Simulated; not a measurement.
## From PBE to G0W0: SnSe2/SnSe2 (1T multilayer)

Wanted: the gap of SnSe2/SnSe2 (1T multilayer) with a many-body correction, and the time that it takes.

Main program and level: unnamed code; PBE, then G0W0 on it, plane waves, PAW.

### 1. Set-up

The cell holds 6 atoms: 2 Sn and 4 Se. Its edges and angles: a = 3.870 Å, b = 3.870 Å, c = 46.000 Å, α = 90.0°, β = 90.0°, γ = 120.0°. It derives from Se2Sn1. Regions: layer 1 (SnSe2), 3 atoms (1 Sn and 2 Se); layer 2 (SnSe2), 3 atoms (1 Sn and 2 Se). Vacuum lies along c.

Structure file:

```cif
data_structure
_symmetry_space_group_name_H-M 'P 1'
_symmetry_Int_Tables_number 1
_cell_length_a 3.8700
_cell_length_b 3.8700
_cell_length_c 46.0000
_cell_angle_alpha 90.000
_cell_angle_beta 90.000
_cell_angle_gamma 120.000
_cell_volume 596.64
loop_
_atom_site_label
_atom_site_type_symbol
_atom_site_fract_x
_atom_site_fract_y
_atom_site_fract_z
_atom_site_occupancy
Sn1 Sn 0.00000 0.00000 0.43196 1
Se2 Se 0.33333 0.66667 0.46630 1
Se3 Se 0.66667 0.33333 0.39761 1
Sn4 Sn 0.00000 0.00000 0.56804 1
Se5 Se 0.33333 0.66667 0.60239 1
Se6 Se 0.66667 0.33333 0.53370 1
```

The start is a generated structure, not a measured one. At the settings of the band run the largest force is still 0.10 eV/Å. The Coulomb interaction is cut off across the vacuum.

### 2. Relaxation

The structure is relaxed first.

This step: DFT, PBE-D3(BJ), plane waves, PAW; PAW set soft_1.

File input.yaml:

```yaml
crystal:
  lattice:
    - [3.87, 0.0, 0.0]
    - [-1.935, 3.3515183126, 0.0]
    - [0.0, 0.0, 46.0]
  atoms:
    - { symbol: Sn, position: [0.0, 0.0, 0.4319565218] }
    - { symbol: Se, position: [0.3333333333, 0.6666666667, 0.4663043478] }
    - { symbol: Se, position: [0.6666666667, 0.3333333333, 0.3976086956] }
    - { symbol: Sn, position: [0.0, 0.0, 0.5680434782] }
    - { symbol: Se, position: [0.3333333333, 0.6666666667, 0.6023913044] }
    - { symbol: Se, position: [0.6666666667, 0.3333333333, 0.5336956522] }
  periodic: [true, true, false]
kpoints:
  mp_grid: { grid: [6, 6, 1] }
hamiltonian:
  xc: pbe
  dispersion: d3bj
  pseudopotentials: { kind: paw, paw: { folder: soft_1 } }
scf:
  occupations: { method: fermi_dirac, width: 0.02 }
relax:
  f_tol: 0.01
  max_steps: 100
  cell: {}
```

On the command line:

```
$ dft run input.yaml --threads 3 --pin off --max-ram 92160MiB --backend cuda --events-out ev --progress --plain --runs-dir out --devices 1 --max-vram 13GiB
```

Numbers of over 12 decimals in the logs are rounded to 6 here.

Output:

```text
GPUs: using 1 of 1 available (devices: 1).
Engine: dft, x86_64-unknown-linux-gnu
Pseudopotentials: kind: paw
Pseudopotential: Sn, paw, valence charge 14, recommended cutoff 420 eV (normal), soft_1/Sn.paw
Pseudopotential: Se, paw, valence charge 16, recommended cutoff 420 eV (normal), soft_1/Se.paw
Functional definition: PBE
  parameter kappa = 0.804
  parameter beta = 0.066725
  exchange = pbe_x(kappa = kappa, mu = beta*pi^2/3)
  correlation = pbe_c(beta = beta)
device memory: the entry about to start is reckoned to put 4.9 GiB on a device that reports 45.7 GiB free (of which the cap on the GPU budget leaves the run 13.0 GiB)
GPU FFT provider: cuFFT
GPU libraries: cuBLAS 13.8.2, cuFFT 12.4.0, cuSOLVER 12.3.4
Crystal: 6 atoms, lattice volume = 596.637 Å³
Basis set: ecut = 420 eV, 11769 PW (Γ), exchange–correlation on 54×54×640 points (8 copies of the dense FFT grid, shifted against one another)
Bands: 56, of which v1, the nominal top of the filled ones, is band 46 counted from 1 (45 counted from 0)
Symmetry: 12 space group operations
Space group: P-3m1 (ITA 164), of the structure as read, at distance tolerance 8.4e-5 Å
k-points: 7 of 36
Non-local potential: Sn, projectors of the file, l = 0: 2, l = 1: 2, l = 2: 2, l = 3: 1
Non-local potential: Se, projectors of the file, l = 0: 2, l = 1: 2, l = 2: 3, l = 3: 1
PAW form: soft (Blöchl's): semilocal exchange-correlation on the pseudo side does not see the compensation charge
PAW one-centre angular grid: Sn, 590 points (default); XC on 64 Gauss nodes
PAW one-centre angular grid: Se, 590 points (default); XC on 64 Gauss nodes
Initial density: superposition of atomic densities (neutral atoms: chi_scale 0, normalization atom)
Initial wavefunctions: pseudopotential atomic-orbital guess
GPU buffer pool allocated for 233280 grid points (all kernels)
GPU transforms: local potential and band sums: pruned to the plane-wave sphere, on 25×25×320
Functional: x = pbe(κ = 0.804, μ = 0.219515), c = pbe(β = 0.066725)
iter 1 solved again at ethr=2.28e-3 eV; its pass at ethr=3.10e-3 eV (dr2=2.10e0 eV) is discarded
SCF iter   1: F=—  HF=-33929.254466 eV  |F-HF|=—  |Δ(HF+E_count)|=         —  Δρ=1.52e-2  dr2=2.10e0  ethr=2.28e-3  ⟨swp⟩=1.3  Hψ=2631  notcnv=0
preconditioner: auto → Resta (q_TF=auto, 1.998 Å⁻¹)  ε∞=1.5  [insulator: Δε(μ)=1.041 eV  Ē_g=15.566 eV  σ=0.020 eV  W_gap=1.00  n_scr=94 (ndim 8)  ℏωp=11.0 eV  f_vac=0.717  D(μ)=0.00/eV (n_scr^D=0)  ε∞_Penn≈1.5  vacuum switching on, ρ_ref=1.8e-2 e/Å³]
SCF iter   2: F=—  HF=-33928.728064 eV  |F-HF|=—  |Δ(HF+E_count)|=   5.26e-1  Δρ=6.63e-3  dr2=2.83e-1  ethr=2.28e-3  ⟨swp⟩=4.0  Hψ=746  notcnv=0
SCF iter   3: F=—  HF=-33928.696365 eV  |F-HF|=—  |Δ(HF+E_count)|=   3.17e-2  Δρ=3.43e-3  dr2=6.52e-2  ethr=3.07e-4  ⟨swp⟩=4.0  Hψ=769  notcnv=0  defer=22
SCF iter   4: F=—  HF=-33928.693133 eV  |F-HF|=—  |Δ(HF+E_count)|=   3.23e-3  Δρ=8.98e-4  dr2=6.83e-3  ethr=7.09e-5  ⟨swp⟩=3.3  Hψ=636  notcnv=0  defer=22
SCF iter   5: F=—  HF=-33928.696652 eV  |F-HF|=—  |Δ(HF+E_count)|=   3.52e-3  Δρ=6.67e-4  dr2=3.21e-2  ethr=7.43e-6  ⟨swp⟩=3.7  Hψ=694  notcnv=0  defer=22  recentre
SCF iter   6: F=—  HF=-33928.693473 eV  |F-HF|=—  |Δ(HF+E_count)|=   3.18e-3  Δρ=1.74e-4  dr2=1.30e-4  ethr=7.43e-6  ⟨swp⟩=2.9  Hψ=523  notcnv=0  defer=22
SCF iter   7: F=—  HF=-33928.693376 eV  |F-HF|=—  |Δ(HF+E_count)|=   9.73e-5  Δρ=6.41e-5  dr2=2.74e-5  ethr=1.41e-7  ⟨swp⟩=3.3  Hψ=771  notcnv=0  defer=22
SCF iter   8: F=—  HF=-33928.693616 eV  |F-HF|=—  |Δ(HF+E_count)|=   2.39e-4  Δρ=2.30e-5  dr2=2.22e-6  ethr=2.98e-8  ⟨swp⟩=2.0  Hψ=564  notcnv=0  defer=22
SCF iter   9: F=—  HF=-33928.693618 eV  |F-HF|=—  |Δ(HF+E_count)|=   2.16e-6  Δρ=3.52e-6  dr2=1.16e-7  ethr=2.42e-9  ⟨swp⟩=3.3  Hψ=752  notcnv=0  defer=22
SCF iter  10: F=-33928.693618 eV  HF=-33928.693618 eV  |F-HF|=2.46e-9  |Δ(HF+E_count)|=   4.08e-8  Δρ=1.25e-6  dr2=1.12e-8  ethr=1.09e-10  ⟨swp⟩=6.0  Hψ=1575  notcnv=0
SCF 1 converged in 10 iterations: F = -33928.693618 eV  dr2 = 1.12e-8
  greatest PAW one-centre occupation: 1.000 electrons in one spin orbital (limit 2), on the Se atom at site 5 (counted from 0), in its partial waves of l = 2
relax step   1: F+E_penalty+E_count = -33928.69361782 eV  Δ(F+E_penalty+E_count) = +0.000e0 eV  max|allowed force component| = 1.038e-1 eV/Å  Δτ_max = 0.0000 Å  P = -1.439 N/m  Ω = 596.637 Å³  fix = [c, alpha, beta]  reactions: c -0.000 N/m  (10 SCF iters, dr2 threshold 1.00e-7 eV, accepted)
[...]
relax step   2: F+E_penalty+E_count = -33928.69537260 eV  Δ(F+E_penalty+E_count) = -1.755e-3 eV  max|allowed force component| = 3.283e-1 eV/Å  Δτ_max = 0.1928 Å  P = +0.197 N/m  Ω = 579.289 Å³  energy of the carried Pulay correction = +2.963e-4 eV  fix = [c, alpha, beta]  reactions: c +0.000 N/m  (7 SCF iters, dr2 threshold 6.00e-7 eV, accepted)
[...]
relax step   3: F+E_penalty+E_count = -33928.72046300 eV  Δ(F+E_penalty+E_count) = -2.509e-2 eV  max|allowed force component| = 2.107e-2 eV/Å  Δτ_max = 0.0654 Å  P = -0.179 N/m  Ω = 587.049 Å³  energy of the carried Pulay correction = +1.627e-4 eV  fix = [c, alpha, beta]  reactions: c -0.000 N/m  (7 SCF iters, dr2 threshold 6.00e-7 eV, accepted)
[...]
relax step   4: F+E_penalty+E_count = -33928.72122074 eV  Δ(F+E_penalty+E_count) = -7.577e-4 eV  max|allowed force component| = 9.217e-4 eV/Å  Δτ_max = 0.0364 Å  P = -0.038 N/m  Ω = 587.216 Å³  energy of the carried Pulay correction = +1.598e-4 eV  fix = [c, alpha, beta]  reactions: c -0.000 N/m  (7 SCF iters, dr2 threshold 2.77e-8 eV, accepted)
[...]
relax step   5: F+E_penalty+E_count = -33928.72106148 eV  Δ(F+E_penalty+E_count) = +1.593e-4 eV  max|allowed force component| = 8.885e-4 eV/Å  Δτ_max = 0.0000 Å  P = -0.037 N/m  Ω = 587.216 Å³  fix = [c, alpha, beta]  reactions: c -0.000 N/m  stress off target by 3.75e-2 N/m on what of the cell is left free  SCF on the basis re-selected at this cell (its energy is not comparable with the rows above)  (7 SCF iters)
basis re-selected at this cell: Δ(F+E_penalty+E_count) = +1.593e-4 eV, ΔP = +0.000 N/m vs the last step (what re-selecting the basis moved, of the pressure what is left beyond the Pulay correction that the steps carried, after the strain that the cell walked since its last selection, with what the two solves' SCF thresholds leave and, on support functions, any second-order correction that the steps lacked; it is no m [...]
SCF converged after 7 iterations
Free energy (F): -33928.721061 eV
Harris-Foulkes:  -33928.721061 eV  (|F-HF|=2.84e-10)
Internal energy: -33928.721061 eV  (E = F + TS)
E sigma→0 (E₀):  -33928.721061 eV
Fermi energy:    -5.602332 eV
--- Per-component energies (eV) ---
  E_band       = -3000.918153
  E_kinetic    = 778.945078
  E_local      = -474841.890994  (includes V_loc(G=0)·N_el)
  E_nonlocal   = -1127.213824
  E_hartree    = 237057.765317
  E_xc         = -590.542993
  E_vxc        = -520.181921  (∫ρ·V_xc dr)
  E_paw        = -17263.448980  (= ΣΔE_a)
  E_vpaw       = -1406.106044  (= ΣTr[D̂ρ^β])
  E_aug_tail   = -0.000925  (compensation charges beyond the density's cutoff)
  E_ewald      = 222059.504263
  E_disp       = -1.838003  (pairwise vdW)
  E_smearing   = -0.000000  (= −TS)
  E_closure    = 0.000000  (closes the sum)
  Σ components = -33928.721061   (vs F -33928.721061, Δ=0.00e0)
--- Forces (eV/Å), atoms counted from 1 ---
  atom   1  Sn    -0.00000000    -0.00000000    -0.00084161
  atom   2  Se     0.00000000    -0.00000000    -0.00088848
  atom   3  Se    -0.00000000     0.00000000     0.00028408
  atom   4  Sn     0.00000000     0.00000000     0.00084161
  atom   5  Se     0.00000000    -0.00000000    -0.00028408
  atom   6  Se    -0.00000000     0.00000000     0.00088848
  max |Σ_I F_I| component: 0.00e0 eV/Å
--- 2D stress c σ (N/m, compression-positive) ---
       -0.037478      -0.000000       0.000000
       -0.000000      -0.037478       0.000000
        0.000000       0.000000      -0.000000
  P = ½ c Tr σ = -0.0375 N/m
--- Band table (eV; the first three rows and the last of 7) ---
  k-point 0: bands = [... 42 lower, -6.1673, -6.1673, -6.0454, -6.0454, -4.6883, -3.7971, -2.9252, -2.8128, ... 6 higher]
  k-point 1: bands = [... 42 lower, -7.0866, -6.2046, -6.1463, -5.9430, -3.9455, -3.6412, -2.2195, -1.8520, ... 6 higher]
  k-point 2: bands = [... 42 lower, -6.9739, -6.4545, -6.3969, -6.1033, -4.8551, -4.4767, -1.9290, -1.6811, ... 6 higher]
  k-point 6: bands = [... 42 lower, -7.2704, -7.2704, -6.4694, -6.4694, -4.6052, -3.8527, -1.1437, -1.1437, ... 6 higher]
  the weakly bound empty levels are not read free of the cell's end (no_gap_told)
--- Relaxed structure (4 steps of the walk, 4 accepted, 1 SCFs on fresh bases) ---
  F+E_penalty+E_count = -33928.72106148 eV   max|allowed force component| = 8.885e-4 eV/Å   (the final SCF, on the basis selected at the relaxed cell)
  cell:  # Å, volume = 587.2163 Å³
    - [3.839324, 0, 0]
    - [-1.919662, 3.324953, 0]
    - [0, 0, 46.0]
  atoms:
    - { symbol: Sn, position: [-1.3875962985807044e-18, 0, 0.435111] }
    - { symbol: Se, position: [0.333333, 0.666667, 0.469758] }
    - { symbol: Se, position: [0.666667, 0.333333, 0.400475] }
    - { symbol: Sn, position: [1.3875962985807044e-18, 0, 0.564889] }
    - { symbol: Se, position: [0.333333, 0.666667, 0.599525] }
    - { symbol: Se, position: [0.666667, 0.333333, 0.530242] }
```

Run time: 21 s. Hardware: 1 × NVIDIA H100 80GB HBM3 (shared by 6 runs) with 3 threads of AMD EPYC 7R13 (Zen 3), shared host; peak memory 1.1 GiB; 20 s of CPU time.

The steps of the relaxation:

| step | energy less that of the first step (eV) | largest force component (eV/Å) | volume (Å³) |
| --- | --- | --- | --- |
| 1 | 0.0000 | 0.1038 | 596.64 |
| 2 | -0.0018 | 0.3283 | 579.29 |
| 3 | -0.0268 | 0.0211 | 587.05 |
| 4 | -0.0276 | 0.0009 | 587.22 |
| 5* | -0.0274 | 0.0009 | 587.22 |

Relaxation steps marked * repeat the geometry before them on a plane-wave basis chosen anew for their cell, so energy and pressure can jump there.

The run keeps the 12 symmetry operations that it works with, so distortions that break them were not tested.

| cell as run | before | after | change |
| --- | --- | --- | --- |
| a (Å) | 3.870 | 3.839 | -0.8 % |
| b (Å) | 3.870 | 3.839 | -0.8 % |

The atoms that moved most (Å, along periodic axes as changes of fractional coordinates times the final cell, across vacuum about the mean position):

| atom | dx | dy | dz | length |
| --- | --- | --- | --- | --- |
| Se2 | 0.000 | 0.000 | 0.159 | 0.159 |
| Se6 | 0.000 | 0.000 | -0.159 | 0.159 |
| Sn4 | 0.000 | 0.000 | -0.145 | 0.145 |
| Sn1 | 0.000 | 0.000 | 0.145 | 0.145 |
| Se3 | 0.000 | 0.000 | 0.132 | 0.132 |
| Se5 | 0.000 | 0.000 | -0.132 | 0.132 |

Final coordinates:

```xyz
6
Lattice="3.8393 0.0000 0.0000 -1.9197 3.3250 0.0000 0.0000 0.0000 46.0000" Properties=species:S:1:pos:R:3
Sn    0.0000    0.0000   20.0151
Se    0.0000    2.2166   21.6089
Se    1.9197    1.1083   18.4218
Sn    0.0000    0.0000   25.9849
Se    0.0000    2.2166   27.5782
Se    1.9197    1.1083   24.3911
```

The program's warnings for this run: band table not solved further.

### 3. Bands along the symmetry lines

Levels along a band path and on the mesh show where this functional puts the band edges.

This step: DFT, PBE, plane waves, PAW; PAW set soft_1.

The cell differs from the one that the last finished run ended in (c 46.000 → 41.500 Å).

File input.yaml:

```yaml
crystal:
  lattice:
    - [3.8393244952, 0.0, 0.0]
    - [-1.9196622476, 3.3249525462, 0.0]
    - [0.0, 0.0, 41.5]
  atoms:
    - { symbol: Sn, position: [0.0, 0.0, 0.4280748414] }
    - { symbol: Se, position: [0.3333333333, 0.6666666667, 0.4664791567] }
    - { symbol: Se, position: [0.6666666667, 0.3333333333, 0.3896829254] }
    - { symbol: Sn, position: [0.0, 0.0, 0.5719251586] }
    - { symbol: Se, position: [0.3333333333, 0.6666666667, 0.6103170746] }
    - { symbol: Se, position: [0.6666666667, 0.3333333333, 0.5335208433] }
  periodic: [true, true, false]
kpoints:
  mp_grid: { grid: [6, 6, 1] }
  band_path:
    path:
      - [0, 0, 0]
      - [0.5, 0, 0]
      - [0.3333333333333, 0.3333333333333, 0]
      - [0, 0, 0]
    npoints: 10
hamiltonian:
  xc: pbe
  pseudopotentials: { kind: paw, paw: { folder: soft_1 } }
scf:
  occupations: { method: fermi_dirac, width: 0.02 }
  n_extra_bands: 6
output:
  eigenvalues: true
  forces: true
  stress: true
  write_density: true
  write_potential: true
  elf: true
  volumetric_format: npy
```

Output:

```text
[...]
GPUs: using 1 of 1 available (devices: 1).
[...]
GPU FFT provider: cuFFT
GPU libraries: cuBLAS 13.8.2, cuFFT 12.4.0, cuSOLVER 12.3.4
Crystal: 6 atoms, lattice volume = 529.771 Å³
Basis set: ecut = 420 eV, 10339 PW (Γ), exchange–correlation on 54×54×576 points (8 copies of the dense FFT grid, shifted against one another)
Bands: 52, of which v1, the nominal top of the filled ones, is band 46 counted from 1 (45 counted from 0)
Symmetry: 12 space group operations
[...]
k-points: 7 of 36
[...]
GPU buffer pool allocated for 209952 grid points (all kernels)
[...]
SCF iter  10: F=-33926.883062 eV  HF=-33926.883062 eV  |F-HF|=2.56e-8  |Δ(HF+E_count)|=   5.96e-8  Δρ=1.82e-6  dr2=3.54e-8  ethr=1.09e-10  ⟨swp⟩=23.7  Hψ=3918  notcnv=0
SCF 1 converged in 10 iterations: F = -33926.883062 eV  dr2 = 3.54e-8
[...]
NSCF: frozen V_eff on 31 k-points
SCF converged after 10 iterations
Free energy (F): -33926.883062 eV
[...]
Internal energy: -33926.883062 eV  (E = F + TS)
E sigma→0 (E₀):  -33926.883062 eV
Fermi energy:    -5.602398 eV
[...]
--- Forces (eV/Å), atoms counted from 1 ---
  atom   1  Sn    -0.00000000     0.00000000    -0.06810593
  atom   2  Se    -0.00000000     0.00000000    -0.02496534
  atom   3  Se     0.00000000    -0.00000000    -0.09594043
  atom   4  Sn    -0.00000000    -0.00000000     0.06810593
  atom   5  Se     0.00000000     0.00000000     0.09594043
  atom   6  Se    -0.00000000    -0.00000000     0.02496534
  max |Σ_I F_I| component: 6.94e-18 eV/Å
--- 2D stress c σ (N/m, compression-positive) ---
        2.366895      -0.000000       0.000000
        0.000000       2.366895       0.000000
        0.000000       0.000000       0.000000
  P = ½ c Tr σ = 2.3669 N/m
--- Band table (eV; the first three rows and the last of 7) ---
  k-point 0: bands = [... 42 lower, -6.1674, -6.1674, -6.0454, -6.0454, -4.6884, -3.7971, -2.9253, -2.8128, ... 2 higher]
  k-point 1: bands = [... 42 lower, -7.0867, -6.2046, -6.1463, -5.9430, -3.9456, -3.6412, -2.2195, -1.8520, ... 2 higher]
  k-point 2: bands = [... 42 lower, -6.9739, -6.4546, -6.3970, -6.1034, -4.8551, -4.4768, -1.9291, -1.6812, ... 2 higher]
  k-point 6: bands = [... 42 lower, -7.2705, -7.2705, -6.4694, -6.4694, -4.6053, -3.8528, -1.1438, -1.1438, ... 2 higher]
```

The job ended after 12 s (1 × NVIDIA H100 80GB HBM3 (shared by 6 runs) with 3 threads; peak memory 1.1 GiB).

This step gave:

| Item | Value |
| --- | --- |
| filled bands | 46 |
| gap | 0.6642 eV |
| valence top at | k = (0.150, 0.000, 0.000) |
| conduction bottom at | M |
| least direct gap | 0.9350 eV |
| cell height | 41.5 Å |
| thickness between outer atoms | 9.156 Å |
| ionisation potential (top face) | 5.940 eV |
| electron affinity (top face) | 5.276 eV |

Over mesh and path the gap is 0.664 eV, from k = (0.150, 0.000, 0.000) to k = (0.500, 0.000, 0.000). The least direct gap found is 0.935 eV, at k = (0.500, 0.000, 0.000).

The electronic bands at the labelled points (eV, zero at the top of the highest nominally filled band):

| point | band 43 | band 44 | band 45 | band 46 | band 47 | band 48 | band 49 | band 50 |
| --- | --- | --- | --- | --- | --- | --- | --- | --- |
| Γ | -0.23 | -0.23 | -0.11 | -0.11 | 1.25 | 2.14 | 3.01 | 3.13 |
| halfway | -1.19 | -0.32 | -0.32 | -0.07 | 1.52 | 1.99 | 3.93 | 4.32 |
| M | -1.10 | -0.70 | -0.59 | -0.27 | 0.66 | 1.01 | 3.87 | 4.15 |
| halfway | -1.18 | -1.15 | -0.71 | -0.45 | 1.44 | 1.57 | 4.70 | 4.93 |
| K | -1.33 | -1.33 | -0.53 | -0.53 | 1.33 | 2.09 | 4.80 | 4.80 |
| halfway | -1.12 | -0.98 | -0.63 | -0.11 | 2.05 | 2.08 | 4.55 | 4.66 |
| Γ | -0.23 | -0.23 | -0.11 | -0.11 | 1.25 | 2.14 | 3.01 | 3.13 |

Valence density in the ca plane at fractional y = 0.000, with atoms of Sn within 0.2 Å of it. It is the smooth field of the valence electrons, not physical close to the nuclei.

Values in units of 1e0 e/Å³, 6 rows by 16 columns, each cell a mean:
```
0.0 0.0 0.0 0.0 0.0 0.0 0.0 0.1 3.4 3.3 0.1 0.0 0.0 0.2 4.0 2.7
0.0 0.0 0.0 0.0 0.0 0.0 0.1 0.2 0.4 0.4 0.2 0.1 0.1 0.2 0.4 0.4
0.0 0.0 0.0 0.0 0.0 0.0 0.1 0.3 0.2 0.2 0.3 0.1 0.1 0.3 0.2 0.2
0.0 0.0 0.0 0.0 0.0 0.0 0.1 0.3 0.2 0.2 0.3 0.1 0.1 0.3 0.2 0.2
0.0 0.0 0.0 0.0 0.0 0.0 0.0 0.2 0.8 0.8 0.2 0.0 0.1 0.2 0.9 0.7
0.0 0.0 0.0 0.0 0.0 0.0 0.0 0.1 4.7 4.6 0.1 0.0 0.0 0.2 5.6 3.8
```
Columns run along c (16.0 Å, from fractional 0.22 to 0.60 of the cell), rows up along a (3.8 Å). Atoms in or near the plane, at fractional coordinates: Sn at (0.43, 0.00), Sn at (0.57, 0.00).

ELF in the ca plane at fractional y = 0.000, with atoms of Sn within 0.2 Å of it. It is the smooth field of the valence electrons, not physical close to the nuclei.

Values, 6 rows by 16 columns, each cell a mean:
```
0.00 0.00 0.00 0.00 0.00 0.01 0.04 0.19 0.15 0.15 0.19 0.03 0.04 0.21 0.13 0.17
0.00 0.00 0.00 0.00 0.00 0.06 0.32 0.48 0.31 0.31 0.48 0.19 0.23 0.48 0.29 0.33
0.00 0.00 0.00 0.00 0.01 0.18 0.62 0.68 0.34 0.34 0.68 0.36 0.42 0.67 0.29 0.38
0.00 0.00 0.00 0.00 0.01 0.15 0.57 0.66 0.34 0.35 0.65 0.33 0.39 0.65 0.31 0.38
0.00 0.00 0.00 0.00 0.00 0.03 0.20 0.37 0.27 0.27 0.37 0.13 0.15 0.37 0.26 0.28
0.00 0.00 0.00 0.00 0.00 0.00 0.02 0.16 0.12 0.12 0.16 0.02 0.02 0.18 0.09 0.14
```
Columns run along c (16.0 Å, from fractional 0.22 to 0.60 of the cell), rows up along a (3.8 Å). Atoms in or near the plane, at fractional coordinates: Sn at (0.43, 0.00), Sn at (0.57, 0.00).

(Continued in part 2 of 2.)

[Paths, hosts, dates, memory and timing lines, banners, echoed tables and standing remarks are left out of the program output.]

[Logs are printed without paths, hosts, clocks, repeated set-up lines and the standing remarks that a program may print on its own settings, such as how far it seeks lower states.]

[Runs of the session that timed out or met a known fault of the program may be left out.]

[Cells called generated may have been cut or substituted from an entry of the Crystallography Open Database or the Materials Project.]

[Hosts, paths, dates, database ids (printed as entryN), source tags and the programs' standing remarks are cut or masked in the printed files.]
